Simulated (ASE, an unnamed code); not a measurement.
# Structural relaxation of C(100)/Li2S(111) interface (159 atoms)

Aim: bring C(100)/Li2S(111) interface (159 atoms) to a nearby minimum of the energy and see what moves.

Program: the unnamed code. Level of theory: Kohn-Sham DFT, RPBE, PAW (set soft_2), plane waves. Results are calculated unless marked as measured.

Most raw output is cut from this account.

### 1. The structure

The cell holds 159 atoms: 96 C, 21 S and 42 Li. Cell: a = 14.632 Å, b = 7.064 Å, c = 16.477 Å, α = 90.0°, β = 90.0°, γ = 104.0°. It derives from C and Li2S. Diamond-structure C(100), 3 repeat layers, 16 surface cells, strained -0.51 and -0.99 %; antifluorite-type Li2S(111), 3 layers, 7 cells, +0.51 and +1.01 %; outer planes 1.87 Å apart and 1.93 Å at the second interface of the periodic stack; not relaxed, displaced by a Gaussian of 0.02 Å. Regions: C, 96 atoms (96 C); Li2S, 63 atoms (21 S and 42 Li).

Limits known from the start: The host structure and its lattice constant were typed by rule, without a check against the phase diagram.

### 2. Single point at the start

The forces at the start show how far the geometry lies from a minimum of this functional.

Contents of input.yaml:

```yaml
crystal:
  lattice:
    - [14.6324, 0.0, 0.0]
    - [-1.7049, 6.85476, 0.0]
    - [0.0, 0.0, 16.4769]
  atoms:
    - { symbol: C, position: [0.00113, 0.00125, 0.00124] }
    - { symbol: C, position: [0.94158, 0.34849, 0.05474] }
    - { symbol: C, position: [0.99909, 0.24854, 0.10772] }
    - { symbol: C, position: [0.9361, 0.09493, 0.16184] }
    - { symbol: C, position: [0.87774, 0.19141, 0.21786] }
    - { symbol: C, position: [0.06346, 0.15778, 0.27161] }
    - { symbol: C, position: [0.25126, 0.12117, 0.99886] }
    - { symbol: C, position: [0.18746, 0.46915, 0.05563] }
    - { symbol: C, position: [0.25175, 0.37823, 0.1071] }
    - { symbol: C, position: [0.18841, 0.2212, 0.16319] }
    - { symbol: C, position: [0.12663, 0.31907, 0.21632] }
    - { symbol: C, position: [0.31259, 0.28432, 0.2724] }
    - { symbol: C, position: [0.12587, 0.30909, 0.99952] }
    - { symbol: C, position: [0.06116, 0.65586, 0.05384] }
    - { symbol: C, position: [0.12764, 0.56368, 0.10773] }
    - { symbol: C, position: [0.06302, 0.41041, 0.16363] }
    - { symbol: C, position: [0.0, 0.49902, 0.21764] }
    - { symbol: C, position: [0.18825, 0.47002, 0.27232] }
    - { symbol: C, position: [0.00132, 0.50362, 0.00025] }
    - { symbol: C, position: [0.93794, 0.8465, 0.05305] }
    - { symbol: C, position: [0.00304, 0.7478, 0.11033] }
    - { symbol: C, position: [0.93731, 0.59531, 0.16465] }
    - { symbol: C, position: [0.87535, 0.68692, 0.21825] }
    - { symbol: C, position: [0.06357, 0.65627, 0.27243] }
    - { symbol: C, position: [0.62815, 0.06731, 0.0005] }
    - { symbol: C, position: [0.56255, 0.40807, 0.05584] }
    - { symbol: C, position: [0.62586, 0.31275, 0.1097] }
    - { symbol: C, position: [0.56249, 0.15528, 0.16331] }
    - { symbol: C, position: [0.50113, 0.25216, 0.21834] }
    - { symbol: C, position: [0.687, 0.22044, 0.27193] }
    - { symbol: C, position: [0.50027, 0.25193, 0.99896] }
    - { symbol: C, position: [0.43902, 0.5971, 0.05481] }
    [... 121 atom lines left out ...]
    - { symbol: S, position: [0.00441, 0.93246, 0.63364] }
    - { symbol: Li, position: [0.00393, 0.59551, 0.58421] }
    - { symbol: Li, position: [0.00327, 0.26416, 0.68271] }
    - { symbol: S, position: [0.00511, 0.26176, 0.83301] }
    - { symbol: Li, position: [0.00408, 0.9304, 0.78201] }
    - { symbol: Li, position: [0.00288, 0.59671, 0.88396] }
kpoints:
  mp_grid: { grid: [1, 2, 1] }
hamiltonian:
  xc: rpbe
scf:
  occupations: { method: gaussian, width: 0.05 }
output:
  forces: true
  stress: true
  populations: true
  dos:
    method: { smearing: { sigma: 0.08 } }
    de: 0.1
    projected:
      site_lists:
        C: [C]
        Li: [Li]
        S: [S]
        Li2S: [96, 97, 98, 99, 100, 101, 102, 103, 104, 105, 106, 107, 108, 109, 110, 111, 112, 113, 114, 115, 116, 117, 118, 119, 120, 121, 122, 123, 124, 125, 126, 127, 128, 129, 130, 131, 132, 133, 134, 135, 136, 137, 138, 139, 140, 141, 142, 143, 144, 145, 146, 147, 148, 149, 150, 151, 152, 153, 154, 155, 156, 157, 158]
  eigenvalues: true
```

Launch:

```sh
dft run input.yaml --threads 4 --pin off --max-ram 8192MiB --backend cpu --events-out ev --progress --plain --runs-dir out
```

It took 74 s on 4 threads of Intel Xeon 6975P-C (Granite Rapids), shared host; peak memory 5.1 GiB; 4.4 min of CPU time.

The program notes that it cut back its work space to fit the memory limit.

Read from the output:

```yaml
free_energy: -51820.3819 eV
free_energy_per_atom: -325.9144 eV/atom
scf_cycles: 15
pressure: -0.4726 GPa
r_m_s_force_component: 1.019 eV/Å
longest_force: 3.681 eV/Å
fermi_energy: 5.631 eV
levels_partly_filled_by_over_2_per_cent: 8
spilling_of_the_projection: 0.007788
```

The r.m.s. force component of 1.0 eV/Å and the pressure of -0.47 GPa set the starting point.

Length of the force by element:

```
element  coordination  atoms  mean length of the force (eV/Å)  spread  least   most
      C           all     96                             2.12   0.749  0.414   3.68
     Li           all     42                            0.237  0.0816  0.082  0.381
      S           all     21                            0.497   0.282  0.156  0.981
```

### 3. Relaxation

With the cell held, the atoms are moved downhill towards a nearby minimum.

input.yaml, the sections that differ from step 2:

```yaml
output:
  forces: true
relax:
  f_tol: 0.05
  max_steps: 116
# crystal, kpoints, hamiltonian, scf: as in step 2
```

The job ended after 15 min (4 threads; peak memory 4.7 GiB).

The steps of the relaxation (22 of 25):

```
step  energy less that of the first step (eV)  largest force component (eV/Å)
   1                                   0.0000                          3.5466
   2                                  -5.2132                          1.8646
   3                                  -9.5039                          2.1353
   4                                 -17.1338                          2.8761
   6                                 -31.5528                          7.3879
   7                                 -35.8532                          2.0130
   8                                 -37.4631                          1.6604
   9                                 -38.1087                          0.9605
  10                                 -38.4507                          0.7325
  11                                 -38.6569                          0.9922
  12                                 -38.9044                          1.1379
  14                                 -39.2649                          0.3375
  15                                 -39.3177                          0.2261
  16                                 -39.3324                          0.2011
  17                                 -39.3415                          0.0937
  18                                 -39.3514                          0.0707
  19                                 -39.3644                          0.1823
  20                                 -39.3703                          0.2239
  22                                 -39.4020                          0.1004
  23                                 -39.4078                          0.1260
  24                                 -39.4103                          0.0529
  25                                 -39.4118                          0.0248
```

The atoms that moved most (Å):

```
atom      dx      dy      dz  length
S112  -0.066   0.060   0.980   0.984
 C96   0.842  -0.307  -0.172   0.913
 C72   0.797  -0.304  -0.201   0.876
 C73   0.796  -0.297   0.203   0.873
 C25   0.784  -0.318   0.183   0.865
 C48   0.778  -0.290  -0.229   0.861
 C37   0.779  -0.322   0.171   0.860
 C61   0.794  -0.277   0.154   0.855
```

The relaxation changed the energy by -248 meV/atom, and atoms moved by 0.48 Å r.m.s., 0.98 Å at most.

### 4. Structure statistics after relaxation

Density 2.13 g/cm³, 10.39 Å³ an atom.

g(r), total and by pair (bins of 0.2 Å):

```
r (Å)  total   C-C  C-Li   C-S  Li-Li   Li-S    S-S
 1.30   0.30  0.83  0.00  0.00   0.00   0.00   0.00
 1.50   3.05  8.34  0.00  0.00   0.00   0.00   0.00
 1.70   0.59  1.56  0.00  0.10   0.00   0.00   0.00
 1.90   0.00  0.00  0.00  0.00   0.00   0.00   0.00
 2.10   0.04  0.00  0.11  0.00   0.00   0.00   0.00
 2.30   1.46  3.21  0.15  0.00   0.00   3.50   0.00
 2.50   3.10  5.49  0.21  0.00   0.11  14.71   0.00
 2.70   1.35  2.69  0.20  0.04   3.98   0.31   0.00
 2.90   1.78  3.79  0.10  0.04   5.11   0.08   0.00
 3.10   0.65  1.32  0.33  0.27   0.31   0.00   0.00
 3.30   0.23  0.23  0.30  0.21   0.21   0.07   0.00
 3.50   0.92  2.03  0.37  0.34   0.06   0.06   0.00
 3.70   0.98  1.94  0.36  0.60   0.71   0.05   0.63
 3.90   1.50  2.58  0.35  0.45   3.58   0.05   6.95
 4.10   1.03  0.84  0.39  0.48   4.83   0.09  10.39
 4.30   1.17  2.50  0.45  0.39   0.25   0.32   0.49
 4.50   1.29  2.52  0.51  0.42   0.18   1.82   0.15
 4.70   1.66  2.02  0.56  0.72   0.73   8.12   0.41
 4.90   0.96  1.20  0.49  0.47   2.41   1.77   0.12
 5.10   0.97  1.82  0.54  0.48   0.58   0.26   0.00
 5.30   0.83  1.46  0.56  0.59   0.19   0.13   0.00
 5.50   0.85  1.38  0.67  0.48   0.59   0.05   0.69
 5.70   1.22  2.09  0.70  0.58   1.18   0.14   2.85
 5.90   0.67  0.67  0.75  0.74   0.30   0.57   0.09
 6.10   1.04  1.15  0.74  0.77   1.07   2.67   0.08
 6.30   1.33  1.45  0.78  0.76   2.90   3.40   0.07
 6.50   0.95  1.19  0.76  0.72   1.93   0.34   0.21
 6.70   1.16  1.92  0.85  0.72   0.76   0.12   0.60
```

### 5. Single point at the relaxed geometry

The electronic structure is read at the final geometry, in a run of its own.

Contents of input.yaml:

```yaml
crystal:
  lattice:
    - [14.6324, 0.0, 0.0]
    - [-1.7049, 6.85476, 0.0]
    - [0.0, 0.0, 16.4769]
  atoms:
    - { symbol: C, position: [0.01268, 0.01147, 0.99373] }
    - { symbol: C, position: [0.95877, 0.34777, 0.05591] }
    - { symbol: C, position: [0.01798, 0.24902, 0.11007] }
    - { symbol: C, position: [0.96201, 0.09691, 0.15935] }
    - { symbol: C, position: [0.90206, 0.19044, 0.22463] }
    - { symbol: C, position: [0.10827, 0.11358, 0.2558] }
    - { symbol: C, position: [0.29706, 0.08452, 0.01105] }
    - { symbol: C, position: [0.20187, 0.47496, 0.04989] }
    - { symbol: C, position: [0.26969, 0.37507, 0.09513] }
    - { symbol: C, position: [0.20734, 0.21807, 0.14916] }
    - { symbol: C, position: [0.14946, 0.3034, 0.21505] }
    - { symbol: C, position: [0.30291, 0.32336, 0.25905] }
    - { symbol: C, position: [0.11524, 0.35667, 0.00849] }
    - { symbol: C, position: [0.08718, 0.64849, 0.05592] }
    - { symbol: C, position: [0.14584, 0.56225, 0.11968] }
    - { symbol: C, position: [0.0837, 0.40227, 0.16868] }
    - { symbol: C, position: [0.02041, 0.50291, 0.22716] }
    - { symbol: C, position: [0.2334, 0.42759, 0.25904] }
    - { symbol: C, position: [0.0442, 0.46596, 0.01029] }
    - { symbol: C, position: [0.9599, 0.84313, 0.04079] }
    - { symbol: C, position: [0.02058, 0.74558, 0.1027] }
    - { symbol: C, position: [0.95858, 0.60086, 0.16519] }
    - { symbol: C, position: [0.89289, 0.69653, 0.21349] }
    - { symbol: C, position: [0.07933, 0.66605, 0.27352] }
    - { symbol: C, position: [0.67632, 0.02094, 0.01158] }
    - { symbol: C, position: [0.57866, 0.41364, 0.05199] }
    - { symbol: C, position: [0.64663, 0.31298, 0.09597] }
    - { symbol: C, position: [0.58358, 0.15665, 0.15006] }
    - { symbol: C, position: [0.52609, 0.2438, 0.21935] }
    - { symbol: C, position: [0.68249, 0.25995, 0.26034] }
    - { symbol: C, position: [0.49207, 0.29263, 0.01156] }
    - { symbol: C, position: [0.46336, 0.58837, 0.05188] }
    [... 121 atom lines left out ...]
    - { symbol: S, position: [0.97162, 0.93273, 0.6375] }
    - { symbol: Li, position: [0.97638, 0.60372, 0.59022] }
    - { symbol: Li, position: [0.97695, 0.27355, 0.67531] }
    - { symbol: S, position: [0.98369, 0.2737, 0.81575] }
    - { symbol: Li, position: [0.99215, 0.94747, 0.77851] }
    - { symbol: Li, position: [0.00297, 0.57647, 0.88613] }
kpoints:
  mp_grid: { grid: [1, 2, 1] }
hamiltonian:
  xc: rpbe
scf:
  occupations: { method: gaussian, width: 0.05 }
output:
  forces: true
  stress: true
  populations: true
  dos:
    method: { smearing: { sigma: 0.1 } }
    de: 0.1
    projected:
      site_lists:
        C: [C]
        Li: [Li]
        S: [S]
        Li2S: [96, 97, 98, 99, 100, 101, 102, 103, 104, 105, 106, 107, 108, 109, 110, 111, 112, 113, 114, 115, 116, 117, 118, 119, 120, 121, 122, 123, 124, 125, 126, 127, 128, 129, 130, 131, 132, 133, 134, 135, 136, 137, 138, 139, 140, 141, 142, 143, 144, 145, 146, 147, 148, 149, 150, 151, 152, 153, 154, 155, 156, 157, 158]
  eigenvalues: true
  write_density: true
  write_potential: true
  volumetric_format: npy
```

Elapsed: 1.7 min, on 4 threads; peak memory 5.1 GiB.

Read from the output:

```
free energy                             : -51859.7937 eV
free energy per atom                    : -326.1622 eV/atom
SCF cycles                              : 16
pressure                                : 6.222 GPa
r.m.s. force component                  : 0.0057 eV/Å
longest force                           : 0.03026 eV/Å
Fermi energy                            : 6.109 eV
levels partly filled by over 2 per cent : 3
spilling of the projection              : 0.008121
```

Löwdin charges by element (they lack the spilled electrons, 0.032 e an atom on average):

```
element  coordination  atoms  mean charge (e)  spread   least    most
      C           all     96           0.0052  0.0655  -0.356  0.0626
     Li           all     42            0.655  0.0119   0.639   0.676
      S           all     21            -1.09   0.187   -1.17  -0.263
```

By region:

```
region  atoms  mean length of the force (eV/Å)
     C     96                            0.009
  Li2S     63                            0.005
```

States in the cell by windows of 1 eV, zero at the Fermi level; the larger projections on atomic orbitals stand beside the total:

```
from (eV)  to (eV)  total   C p  Li2S   S p  C s
      -10       -9   21.8  17.2   0.2   0.0  4.3
       -9       -8   21.2  18.1   0.2   0.1  2.9
       -8       -7   32.3  28.1   0.3   0.2  3.6
       -7       -6   33.7  30.6   0.5   0.3  2.4
       -6       -5   30.7  28.3   0.6   0.5  1.6
       -5       -4   35.4  32.9   0.8   0.6  1.5
       -4       -3   27.3  16.7   9.9   8.0  0.6
       -3       -2   64.6  18.0  44.5  38.6  1.1
       -2       -1   64.5  11.2  50.5  48.8  1.2
       -1        0   25.6   9.5  14.5  14.2  1.1
        0        1   18.3  14.5   1.3   1.1  1.9
        1        2   15.9  13.0   1.0   0.7  1.3
        2        3    2.0   0.2   1.0   0.3  0.1
        3        4    5.9   0.8   1.1   0.2  0.4
        4        5   27.5   7.3   6.8   1.2  2.7
```

Between -26 and -10 eV lie 195 more states.

The stored curve holds about 552 of the 636 electrons; the rest, give or take the few that broadening carries across the Fermi level, lie in deeper levels below its range.

The levels nearest the highest filled one (over half full), pooled over k-points and spins:

```
level less the highest filled one (eV)  occupation
                                -0.453           2
                                -0.395           2
                                -0.343           2
                                -0.247           2
                                -0.178           2
                                     0        1.26
                                0.0261       0.681
                                0.0773       0.063
                                 0.228           0
                                 0.256           0
                                 0.264           0
                                 0.365           0
```

(Continued in part 2 of 2.)

[Logs are printed without paths, hosts, clocks, repeated set-up lines and the standing remarks that a program may print on its own settings, such as how far it seeks lower states.]

[Hosts, paths, dates, database ids (printed as entryN), source tags and the programs' standing remarks are cut or masked in the printed files.]
